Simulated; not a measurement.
# Zr7TiB16 (Ti on 12 % of the Zr sites, one arrangement): spectral function in the small cell's zone

Aim: the bands of Zr7TiB16 (Ti on 12 % of the Zr sites, one arrangement) unfolded onto the small cell's zone, to see what the second element does to them.

Calculated with an electronic-structure code; DFT, PBE, plane-wave PAW, default files, scalar-relativistic, in the first sound run; inputs show where later runs differ.

The structure was built from a prototype and need not be the compound's stable phase.

## Step 1: The structure

It takes space group Fmmm (No. 69, orthorhombic). Conventional cell: a = 6.990 Å, b = 10.920 Å, c = 12.610 Å, α = 90.00°, β = 90.00°, γ = 90.00°. Nearest to Zr lie 12 B at 2.51 to 2.54 Å. Nearest to Zr lie 12 B at 2.51 to 2.55 Å. Nearest to Zr lie 12 B at 2.53 Å. Nearest to Ti lie 12 B at 2.50 Å. Nearest to B lie 3 B at 1.82 to 1.84 Å and 6 Zr at 2.52 to 2.53 Å. B has 3 B at 1.80 to 1.85 Å and 1 Ti at 2.50 Å and 5 Zr at 2.51 to 2.54 Å nearest. It derives from ZrB2. How the cell was made: substitutional alloy; site: Zr; solute: Ti; fraction 0.125; sites picked by the rule 'random', which a small cell need not show; lattice typed at the start. Farther neighbours are not listed.

## Step 2: Effective bands

The supercell folds the bands of 8 small cells together. Projecting each state on the small cell's wave vectors undoes that and gives the initial-state part of what angle-resolved photoemission maps, without matrix elements.

input.yaml reads:

```yaml
crystal:
  lattice:
    - [0.0, -5.4601169658, -3.494925]
    - [0.0, -5.4601169658, 3.494925]
    - [-6.3048, 0.0, -3.494925]
  atoms:
    - { symbol: Zr, position: [0.8746328831, 0.6257191704, 0.7510862873] }
    - { symbol: Zr, position: [0.6257191704, 0.8746328831, 0.2489137127] }
    - { symbol: Zr, position: [0.7503203623, 0.2496796377, 0.4993592753] }
    - { symbol: Zr, position: [0.2496796377, 0.7503203623, 0.5006407247] }
    - { symbol: Zr, position: [0.3742808296, 0.1253671169, 0.7510862873] }
    - { symbol: Zr, position: [0.5, 0.5, 0.0] }
    - { symbol: Zr, position: [0.1253671169, 0.3742808296, 0.2489137127] }
    - { symbol: Ti, position: [0.0, 0.0, 0.0] }
    - { symbol: B, position: [0.6665326845, 0.6665326845, 0.5] }
    - { symbol: B, position: [0.4127223642, 0.9179681204, 0.0] }
    - { symbol: B, position: [0.546626942, 0.2882108551, 0.2475696374] }
    - { symbol: B, position: [0.0406412177, 0.7941965794, 0.2475696374] }
    - { symbol: B, position: [0.1665326845, 0.1665326845, 0.5] }
    - { symbol: B, position: [0.2882108551, 0.546626942, 0.7524303626] }
    - { symbol: B, position: [0.9179681204, 0.4127223642, 0.0] }
    - { symbol: B, position: [0.7941965794, 0.0406412177, 0.7524303626] }
    - { symbol: B, position: [0.453373058, 0.7117891449, 0.7524303626] }
    - { symbol: B, position: [0.2058034206, 0.9593587823, 0.2475696374] }
    - { symbol: B, position: [0.3334673155, 0.3334673155, 0.5] }
    - { symbol: B, position: [0.8334673155, 0.8334673155, 0.5] }
    - { symbol: B, position: [0.9593587823, 0.2058034206, 0.7524303626] }
    - { symbol: B, position: [0.0820318796, 0.5872776358, 0.0] }
    - { symbol: B, position: [0.7117891449, 0.453373058, 0.2475696374] }
    - { symbol: B, position: [0.5872776358, 0.0820318796, 0.0] }
kpoints:
  mp_grid: { grid: [6, 6, 6] }
scf:
  occupations: { method: fermi_dirac, width: 0.05 }
  n_extra_bands: 25
hamiltonian:
  xc: pbe
  pseudopotentials: { kind: paw }
output:
  forces: true
  stress: true
  efg: { contact_densities: true }
  dos:
    projected:
      site_lists:
        Zr1: [0, 1, 4, 6]
        Zr3: [2, 3]
        Zr6: [5]
        Ti8: [7]
        B9: [8, 12, 18, 19]
        B10: [9, 14, 21, 23]
        B11: [10, 11, 13, 15, 16, 17, 20, 22]
    de: 0.05
    e_range: [-30, 12]
    method: { smearing: { sigma: 0.1, scheme: gaussian } }
  eigenstates:
    kpoints:
      - [0.0, 0.0, 0.0]
      - [-0.0625, -0.0625, -0.125]
      - [-0.125, -0.125, -0.25]
      - [-0.1875, -0.1875, -0.375]
      - [-0.25, -0.25, -0.5]
      - [-0.3125, -0.3125, 0.375]
      # [... 32 more points ...]
      - [-0.37499925, -0.37499925, -0.2499995]
      - [-0.499999, -0.499999, -0.166666]
    e_range: [-9.0, 4.0]
    unfold: { supercell_matrix: [[-1, -2, -1], [-1, -2, 1], [-2, 0, -1]] }
  write_density: true
  write_potential: true
  elf: true
  volumetric_format: npy
```

On the command line:

```sh
> dft run input.yaml --threads 4 --pin off --max-ram 12288MiB --backend cpu --events-out ev --progress --plain --runs-dir out
```

Numbers of over 12 decimals in the logs are rounded to 6 here.

The program printed:

```text
scf.n_extra_bands = 25 over 72 filled bands (N_el = 144.0): the run solves 97 bands
Zr: output.efg is read without spin–orbit coupling, which moves field gradients at and beside such atoms by some per cent and up to a factor of two; PAW files take it under magnetization.noncollinear and magnetization.spin_orbit
Engine: dft, aarch64-unknown-linux-gnu
Pseudopotentials: kind: paw
Pseudopotential: Zr, paw, valence charge 12, recommended cutoff 420 eV (normal), Zr.paw
Pseudopotential: Ti, paw, valence charge 12, recommended cutoff 420 eV (normal), Ti.paw
Pseudopotential: B, paw, valence charge 3, recommended cutoff 420 eV (normal), B.paw
Functional definition: PBE
  parameter kappa = 0.804
  parameter beta = 0.066725
  exchange = pbe_x(kappa = kappa, mu = beta*pi^2/3)
  correlation = pbe_c(beta = beta)
Crystal: 24 atoms, lattice volume = 240.625 Å³
Basis set: ecut = 420 eV, 4673 PW (Γ), exchange–correlation on 90×90×100 points (8 copies of the dense FFT grid, shifted against one another)
Bands: 97, of which v1, the nominal top of the filled ones, is band 72 counted from 1 (71 counted from 0)
Symmetry: 8 space group operations
Space group: Fmmm (ITA 69), of the structure as read, at distance tolerance 6.2e-5 Å
k-points: 46 of 216
Non-local potential: Zr, projectors of the file, l = 0: 3, l = 1: 2, l = 2: 2, l = 3: 2
Non-local potential: Ti, projectors of the file, l = 0: 3, l = 1: 2, l = 2: 3, l = 3: 1
Non-local potential: B, projectors of the file, l = 0: 2, l = 1: 2, l = 2: 1
PAW form: soft (Blöchl's): semilocal exchange-correlation on the pseudo side does not see the compensation charge
PAW one-centre angular grid: Zr, 590 points (default); XC on 64 Gauss nodes
PAW one-centre angular grid: Ti, 590 points (default); XC on 64 Gauss nodes
PAW one-centre angular grid: B, 110 points (default); XC on 64 Gauss nodes
Initial density: superposition of atomic densities (neutral atoms: chi_scale 0, normalization atom), corrected by the library's trained network
Initial wavefunctions: pseudopotential atomic-orbital guess
Functional: x = pbe(κ = 0.804, μ = 0.219515), c = pbe(β = 0.066725)
SCF iter   1: F=—  HF=-34305.395313 eV  |F-HF|=—  |Δ(HF+E_count)|=         —  Δρ=4.63e-3  dr2=1.43e-1  ethr=1.77e-3  ⟨swp⟩=5.2  Hψ=17224  notcnv=0  defer=273
preconditioner: auto → Kerker (q_TF=auto, 2.505 Å⁻¹)  [metal: Δε(μ)=0.126 eV  Ē_g=8.120 eV  σ=0.050 eV  W_gap=0.48  n_scr=66 (ndim 8)  ℏωp=21.4 eV  f_vac=0.000  D(μ)=1.90/eV (n_scr^D=12)]
SCF iter   2: F=—  HF=-34305.381827 eV  |F-HF|=—  |Δ(HF+E_count)|=   1.35e-2  Δρ=2.63e-3  dr2=5.27e-2  ethr=9.96e-5  ⟨swp⟩=2.0  Hψ=5445  notcnv=0  defer=572
SCF iter   3: F=—  HF=-34305.376384 eV  |F-HF|=—  |Δ(HF+E_count)|=   5.44e-3  Δρ=2.97e-4  dr2=3.48e-4  ethr=3.66e-5  ⟨swp⟩=2.0  Hψ=4631  notcnv=0  defer=572
SCF iter   4: F=—  HF=-34305.376329 eV  |F-HF|=—  |Δ(HF+E_count)|=   5.49e-5  Δρ=6.86e-5  dr2=2.81e-5  ethr=2.42e-7  ⟨swp⟩=2.1  Hψ=7058  notcnv=0  defer=572
SCF iter   5: F=—  HF=-34305.376273 eV  |F-HF|=—  |Δ(HF+E_count)|=   5.58e-5  Δρ=1.56e-5  dr2=1.32e-6  ethr=1.95e-8  ⟨swp⟩=2.1  Hψ=5420  notcnv=0  defer=641
SCF iter   6: F=-34305.376273 eV  HF=-34305.376273 eV  |F-HF|=2.29e-8  |Δ(HF+E_count)|=   2.38e-7  Δρ=3.56e-6  dr2=4.25e-8  ethr=6.94e-11  ⟨swp⟩=15.5  Hψ=31541  notcnv=0
SCF 1 converged in 6 iterations: F = -34305.376273 eV  dr2 = 4.25e-8
  greatest PAW one-centre occupation: 0.999 electrons in one spin orbital (limit 2), on the Ti atom at site 7 (counted from 0), in its partial waves of l = 0
NSCF: frozen V_eff on 40 k-points
SCF converged after 6 iterations
Free energy (F): -34305.376273 eV
Harris-Foulkes:  -34305.376273 eV  (|F-HF|=2.29e-8)
Internal energy: -34305.360788 eV  (E = F + TS)
E sigma→0 (E₀):  -34305.368530 eV
Entropy (-TS):   -0.015485 eV (-0.645 meV/atom)
Fermi energy:    15.701793 eV
--- Per-component energies (eV) ---
  E_band       = -266.256748
  E_kinetic    = 3424.061936
  E_local      = -4698.667019  (includes V_loc(G=0)·N_el)
  E_nonlocal   = 733.117993
  E_hartree    = 1575.390573
  E_xc         = -1768.334960
  E_vxc        = -2102.964871  (∫ρ·V_xc dr)
  E_paw        = -22980.753128  (= ΣΔE_a)
  E_vpaw       = -772.589665  (= ΣTr[D̂ρ^β])
  E_aug_tail   = 0.000248  (compensation charges beyond the density's cutoff)
  E_ewald      = -10590.176430
  E_smearing   = -0.015485  (= −TS)
  E_closure    = -0.000000  (closes the sum)
  Σ components = -34305.376273   (vs F -34305.376273, Δ=0.00e0)
--- Forces (eV/Å), atoms counted from 1 ---
  atom   1  Zr     0.00452019     0.00050812    -0.00000000
  atom   2  Zr    -0.00452019     0.00050812    -0.00000000
  atom   3  Zr    -0.00186912     0.00000000     0.00000000
  atom   4  Zr     0.00186912    -0.00000000    -0.00000000
  atom   5  Zr     0.00452019    -0.00050812     0.00000000
  atom   6  Zr    -0.00000000    -0.00000000     0.00000000
  atom   7  Zr    -0.00452019    -0.00050812     0.00000000
  atom   8  Ti     0.00000000    -0.00000000     0.00000000
  atom   9  B     -0.00000000     0.00632284     0.00000000
  atom  10  B     -0.00000000    -0.00790584     0.00386414
  atom  11  B     -0.00555992     0.00190884    -0.00301837
  atom  12  B     -0.00555992     0.00190884     0.00301837
  atom  13  B     -0.00000000     0.00632284     0.00000000
  atom  14  B      0.00555992     0.00190884     0.00301837
  atom  15  B     -0.00000000    -0.00790584    -0.00386414
  atom  16  B      0.00555992     0.00190884    -0.00301837
  atom  17  B      0.00555992    -0.00190884     0.00301837
  atom  18  B     -0.00555992    -0.00190884     0.00301837
  atom  19  B      0.00000000    -0.00632284    -0.00000000
  atom  20  B      0.00000000    -0.00632284    -0.00000000
  atom  21  B      0.00555992    -0.00190884    -0.00301837
  atom  22  B      0.00000000     0.00790584     0.00386414
  atom  23  B     -0.00555992    -0.00190884    -0.00301837
  atom  24  B      0.00000000     0.00790584    -0.00386414
  max |Σ_I F_I| component: 1.39e-17 eV/Å
--- Stress (GPa, compression-positive) ---
        1.051613       0.000000       0.000000
        0.000000       1.185856      -0.000000
        0.000000      -0.000000       2.259978
  P = ⅓ Tr σ = 1.4991 GPa (14.991 kbar)
--- PAW observables at the nuclei: V_zz in 10²¹ V/m², potentials from the cell's mean, atoms counted from 1 ---
  atom   1  Zr V_zz =    +4.299051   η = 0.2432   by run symmetry: allowed
            electrostatic potential = -5930.131857 V   contact ρ = 490515.474644 e/Å³
  atom   2  Zr V_zz =    +4.299051   η = 0.2432   by run symmetry: allowed
            electrostatic potential = -5930.131857 V   contact ρ = 490515.474644 e/Å³
  atom   3  Zr V_zz =    +4.378336   η = 0.3903   by run symmetry: allowed
            electrostatic potential = -5930.133444 V   contact ρ = 490515.491929 e/Å³
  atom   4  Zr V_zz =    +4.378336   η = 0.3903   by run symmetry: allowed
            electrostatic potential = -5930.133444 V   contact ρ = 490515.491929 e/Å³
  atom   5  Zr V_zz =    +4.299051   η = 0.2432   by run symmetry: allowed
            electrostatic potential = -5930.131857 V   contact ρ = 490515.474644 e/Å³
  atom   6  Zr V_zz =    +4.482923   η = 0.0033   by run symmetry: allowed
            electrostatic potential = -5930.171564 V   contact ρ = 490516.278083 e/Å³
  atom   7  Zr V_zz =    +4.299051   η = 0.2432   by run symmetry: allowed
            electrostatic potential = -5930.131857 V   contact ρ = 490515.474644 e/Å³
  atom   8  Ti V_zz =    +2.782483   η = 0.1122   by run symmetry: allowed
            electrostatic potential = -2533.850655 V   contact ρ = 56781.978060 e/Å³
  atom   9  B  V_zz =    +0.034627   η = 0.3909   by run symmetry: allowed
            electrostatic potential = -332.622286 V   contact ρ = 486.130143 e/Å³
  atom  10  B  V_zz =    +0.200090   η = 0.7851   by run symmetry: allowed
            electrostatic potential = -332.635832 V   contact ρ = 486.133447 e/Å³
  atom  11  B  V_zz =    +0.200736   η = 0.7066   by run symmetry: allowed
            electrostatic potential = -332.641418 V   contact ρ = 486.130797 e/Å³
  atom  12  B  V_zz =    +0.200736   η = 0.7066   by run symmetry: allowed
            electrostatic potential = -332.641418 V   contact ρ = 486.130797 e/Å³
  atom  13  B  V_zz =    +0.034627   η = 0.3909   by run symmetry: allowed
            electrostatic potential = -332.622286 V   contact ρ = 486.130143 e/Å³
  atom  14  B  V_zz =    +0.200736   η = 0.7066   by run symmetry: allowed
            electrostatic potential = -332.641418 V   contact ρ = 486.130797 e/Å³
  atom  15  B  V_zz =    +0.200090   η = 0.7851   by run symmetry: allowed
            electrostatic potential = -332.635832 V   contact ρ = 486.133447 e/Å³
  atom  16  B  V_zz =    +0.200736   η = 0.7066   by run symmetry: allowed
            electrostatic potential = -332.641418 V   contact ρ = 486.130797 e/Å³
  atom  17  B  V_zz =    +0.200736   η = 0.7066   by run symmetry: allowed
            electrostatic potential = -332.641418 V   contact ρ = 486.130797 e/Å³
  atom  18  B  V_zz =    +0.200736   η = 0.7066   by run symmetry: allowed
            electrostatic potential = -332.641418 V   contact ρ = 486.130797 e/Å³
  atom  19  B  V_zz =    +0.034627   η = 0.3909   by run symmetry: allowed
            electrostatic potential = -332.622286 V   contact ρ = 486.130143 e/Å³
  atom  20  B  V_zz =    +0.034627   η = 0.3909   by run symmetry: allowed
            electrostatic potential = -332.622286 V   contact ρ = 486.130143 e/Å³
  atom  21  B  V_zz =    +0.200736   η = 0.7066   by run symmetry: allowed
            electrostatic potential = -332.641418 V   contact ρ = 486.130797 e/Å³
  atom  22  B  V_zz =    +0.200090   η = 0.7851   by run symmetry: allowed
            electrostatic potential = -332.635832 V   contact ρ = 486.133447 e/Å³
  atom  23  B  V_zz =    +0.200736   η = 0.7066   by run symmetry: allowed
            electrostatic potential = -332.641418 V   contact ρ = 486.130797 e/Å³
  atom  24  B  V_zz =    +0.200090   η = 0.7851   by run symmetry: allowed
            electrostatic potential = -332.635832 V   contact ρ = 486.133447 e/Å³
--- Band table (eV; the first three rows and the last of 46) ---
  k-point 0: bands = [... 68 lower, 13.6164, 13.6597, 15.0012, 15.1081, 16.0730, 16.2060, 16.6103, 16.8294, ... 21 higher]
  k-point 1: bands = [... 68 lower, 13.8412, 13.9859, 14.1397, 15.3460, 16.0536, 16.4932, 16.7082, 16.9215, ... 21 higher]
  k-point 2: bands = [... 68 lower, 14.0791, 14.1106, 14.6417, 15.0695, 15.2422, 16.9557, 17.0115, 17.2111, ... 21 higher]
  k-point 45: bands = [... 68 lower, 14.6726, 14.8060, 14.8123, 15.9549, 15.9572, 16.4041, 16.4362, 16.6282, ... 21 higher]
```

The job ended after 50 s (4 threads of Arm Neoverse V1, shared host; peak memory 1.4 GiB).

Numbers from this step:

```yaml
free_energy: -34305.3763 eV
energy_at_zero_smearing: -34305.3685 eV
smearing_term_ts: 0.01548 eV
fermi_energy: 15.70 eV
symmetry_operations: 8
pressure: 1.499 GPa
zero_of_energy: Fermi level
share_of_occupied_states_in_no_projected_shell: 0.0021 of the occupied states in the window
dos_at_the_fermi_level: 1.918 states/eV/cell
```

A(k,E), total over k along the path and E. Zero: Fermi level.

Values in eV⁻¹, 12 rows by 16 columns, each cell a mean:
```
1.40 1.54 1.19 0.37 0.68 0.32 0.23 1.28 1.43 1.08 0.30 0.30 1.18 1.13 0.35 0.22
0.54 1.13 1.22 0.82 0.63 0.31 0.24 1.11 0.50 1.13 0.84 0.83 1.38 0.31 0.14 0.11
0.09 0.17 0.18 0.40 0.57 1.29 1.14 0.26 0.09 0.66 2.19 2.01 0.54 0.08 0.07 0.07
0.06 0.07 0.05 0.16 0.41 0.41 0.76 0.07 0.05 0.31 1.24 1.39 0.16 0.04 0.03 0.03
0.10 0.11 0.07 0.21 0.53 0.43 0.60 0.22 0.11 0.50 0.98 0.95 0.49 0.07 0.07 0.05
1.56 1.07 0.76 0.52 0.71 0.50 0.11 0.91 1.57 1.43 0.86 0.73 0.49 0.78 0.77 0.53
1.85 1.60 1.35 0.97 0.64 0.77 0.80 1.67 1.86 0.84 0.08 0.26 0.73 0.19 0.30 1.13
0.16 0.48 0.58 1.00 0.15 0.11 0.70 0.58 0.13 0.41 0.05 0.05 0.66 1.30 1.05 0.27
0.04 0.38 0.08 0.15 0.29 0.21 0.63 0.31 0.04 0.26 0.17 0.04 0.72 0.59 0.60 0.77
0.02 0.09 0.33 0.04 0.40 0.70 0.53 0.04 0.02 0.04 0.47 0.29 0.50 0.52 0.12 0.07
0.01 0.02 0.38 0.08 0.55 0.85 0.11 0.02 0.01 0.01 0.28 0.59 0.06 0.28 0.76 0.22
0.01 0.01 0.20 0.93 1.40 0.46 0.02 0.01 0.01 0.01 0.02 0.03 0.02 0.03 0.08 0.77
```
Columns: k along the path (Å⁻¹) from 0 to 5.86 (not evenly spaced); rows upwards: E (eV) from -8.7 to 3.7.

Peaks of A(k,E) at the labelled points: for each region the eleven nearest the zero at most, each over 6 % of that point's highest, and the highest may be left out; weight and spread sum the levels within three half widths or 0.3 eV, so near peaks share levels. Peaks of the spectral function:

| point | weight on | E (eV) | A (1/eV) | weight near the peak | rms spread of levels (eV) |
| --- | --- | --- | --- | --- | --- |
| Γ | total | -2.56 | 5.873 | 3.937 | 0.126 |
| Γ | total | 1.88 | 0.364 | 0.148 | 0.056 |
| Γ | total | 2.82 | 2.109 | 1.169 | 0.073 |
| M | total | -8.56 | 1.865 | 1.491 | 0.196 |
| M | total | -3.78 | 2.123 | 0.98 | 0.035 |
| M | total | -3.06 | 2.054 | 1.091 | 0.158 |
| M | total | -2.6 | 2.389 | 1.476 | 0.194 |
| M | total | 1.76 | 1.098 | 0.554 | 0.114 |
| M | total | 2.5 | 2.289 | 1.553 | 0.146 |
| K | total | -7.78 | 4.174 | 1.938 | 0.008 |
| K | total | -6.94 | 2.231 | 0.993 | 0.002 |
| K | total | -2.34 | 4.192 | 1.98 | 0.028 |
| K | total | 1.54 | 2.854 | 1.863 | 0.156 |
| K | total | 3.2 | 1.531 | 0.887 | 0.158 |
| A | total | -6.98 | 2.113 | 0.995 | 0.007 |
| A | total | -0.9 | 4.347 | 2.009 | 0.012 |
| A | total | 0.26 | 4.355 | 2.695 | 0.209 |
| A | total | 0.72 | 4.314 | 1.924 | 0.062 |
| A | total | 1.7 | 1.765 | 0.898 | 0.137 |
| A | total | 2.9 | 0.512 | 0.205 | 0 |
| L | total | -7.04 | 1.541 | 0.992 | 0.093 |
| L | total | -6.96 | 1.547 | 0.992 | 0.093 |
| L | total | -4.6 | 1.978 | 1.01 | 0.066 |
| L | total | -4.08 | 1.763 | 1.373 | 0.224 |
| L | total | -2.06 | 1.482 | 0.942 | 0.115 |
| L | total | 1.44 | 0.121 | 0.067 | 0.188 |
| L | total | 1.9 | 0.287 | 0.135 | 0.067 |
| L | total | 3.4 | 0.43 | 0.448 | 0.274 |
| H | total | -5.02 | 1.822 | 0.991 | 0.099 |
| H | total | -2.68 | 3.526 | 1.842 | 0.107 |
| H | total | 3.02 | 0.287 | 0.14 | 0.062 |

The DOS has structure finer than the step of the table below, so its rows give means over 1 eV, whole bins alone (the curve runs from -28.9 to 4.03 eV). Peaks (eV: height): total -26.8: 57.1, -3.3: 22.0; B 2p -26.9: 2.58, -3.3: 13.9; Zr 4d -3.3: 5.93, 1.8: 6.24, 2.8: 7.58, 3.8: 9.06; B 2s -27.0: 0.742, -10.7: 3.29, -10.1: 3.11, -7.4: 1.69; Ti 3d -3.3: 0.854, -2.4: 0.922, 1.7: 3.06, 2.8: 2.42.

* holds the states left over by the projection beside any projected weight of its own, shared among the starred shells. The DOS by E, zero at the Fermi level; means over each step; 7 of 12 lines; values in states/eV/cell:

| E (eV) | total | B 2p | Zr 4d | B 2s | Ti 3d | Zr 5s | Zr 5p* |
| --- | --- | --- | --- | --- | --- | --- | --- |
| -28 | 0 | 0 | 0 | 0 | 0 | 0 | 0 |
| -27 | 28.7 | 1.10 | 0.132 | 0.266 | 0.00826 | 0.0984 | 0 |
| -26 | 13.3 | 0.165 | 0.0447 | 0.0138 | 0.00296 | 0.0199 | 0 |
| -25 | 0 | 0 | 0 | 0 | 0 | 0 | 0 |
| -24 | 0 | 0 | 0 | 0 | 0 | 0 | 0 |
| -23 | 0 | 0 | 0 | 0 | 0 | 0 | 0 |
| -22 | 0 | 0 | 0 | 0 | 0 | 0 | 0 |
| -21 | 0 | 0 | 0 | 0 | 0 | 0 | 0 |
| -20 | 0 | 0 | 0 | 0 | 0 | 0 | 0 |
| -19 | 0 | 0 | 0 | 0 | 0 | 0 | 0 |
| -18 | 0 | 0 | 0 | 0 | 0 | 0 | 0 |
| -17 | 0 | 0 | 0 | 0 | 0 | 0 | 0 |
| -16 | 0 | 0 | 0 | 0 | 0 | 0 | 0 |
| -15 | 0 | 0 | 0 | 0 | 0 | 0 | 0 |
| -14 | 0 | 0 | 0 | 0 | 0 | 0 | 0 |
| -13 | 0.157 | 0.00453 | 0.00344 | 0.0740 | 2.7e-4 | 0.0549 | 9.9e-4 |
| -12 | 1.60 | 0.188 | 0.0491 | 0.775 | 0.00328 | 0.398 | 0.0414 |
| -11 | 4.15 | 0.828 | 0.335 | 2.18 | 0.0158 | 0.407 | 0.199 |
| -10 | 6.44 | 1.79 | 1.24 | 2.79 | 0.0925 | 0.188 | 0.226 |
| -9 | 3.55 | 1.29 | 0.630 | 1.36 | 0.0500 | 0.0610 | 0.0997 |
| -8 | 3.81 | 1.81 | 0.607 | 1.14 | 0.0478 | 0.0391 | 0.104 |
| -7 | 4.87 | 2.61 | 0.784 | 1.18 | 0.0644 | 0.0488 | 0.119 |
| -6 | 5.02 | 3.02 | 0.857 | 0.677 | 0.0724 | 0.149 | 0.0898 |
| -5 | 8.41 | 5.77 | 1.46 | 0.488 | 0.130 | 0.202 | 0.177 |
| -4 | 11.0 | 7.20 | 2.63 | 0.361 | 0.270 | 0.209 | 0.215 |
| -3 | 15.2 | 9.42 | 4.36 | 0.204 | 0.595 | 0.158 | 0.386 |
| -2 | 10.3 | 4.38 | 4.75 | 0.0733 | 0.795 | 0.0718 | 0.230 |
| -1 | 4.34 | 1.13 | 2.59 | 0.0132 | 0.508 | 0.0439 | 0.0490 |
| 0 | 2.47 | 0.551 | 1.44 | 0.00549 | 0.418 | 0.0160 | 0.0341 |
| 1 | 6.88 | 1.60 | 3.52 | 0.0705 | 1.51 | 0.0264 | 0.125 |
| 2 | 10.8 | 2.44 | 5.41 | 0.410 | 2.20 | 0.0674 | 0.245 |
| 3 | 11.4 | 2.27 | 6.60 | 0.467 | 1.67 | 0.0763 | 0.285 |

(Continued in part 2 of 3.)

[Logs are printed without paths, hosts, clocks, repeated set-up lines and the standing remarks that a program may print on its own settings, such as how far it seeks lower states.]

[Hosts, paths, dates, database ids (printed as entryN), source tags and the programs' standing remarks are cut or masked in the printed files.]

[Maps of the electrostatic potential energy from the program leave out the sawtooth potential of an applied field or a dipole correction, so their vacuum need not be flat; work functions include it.]
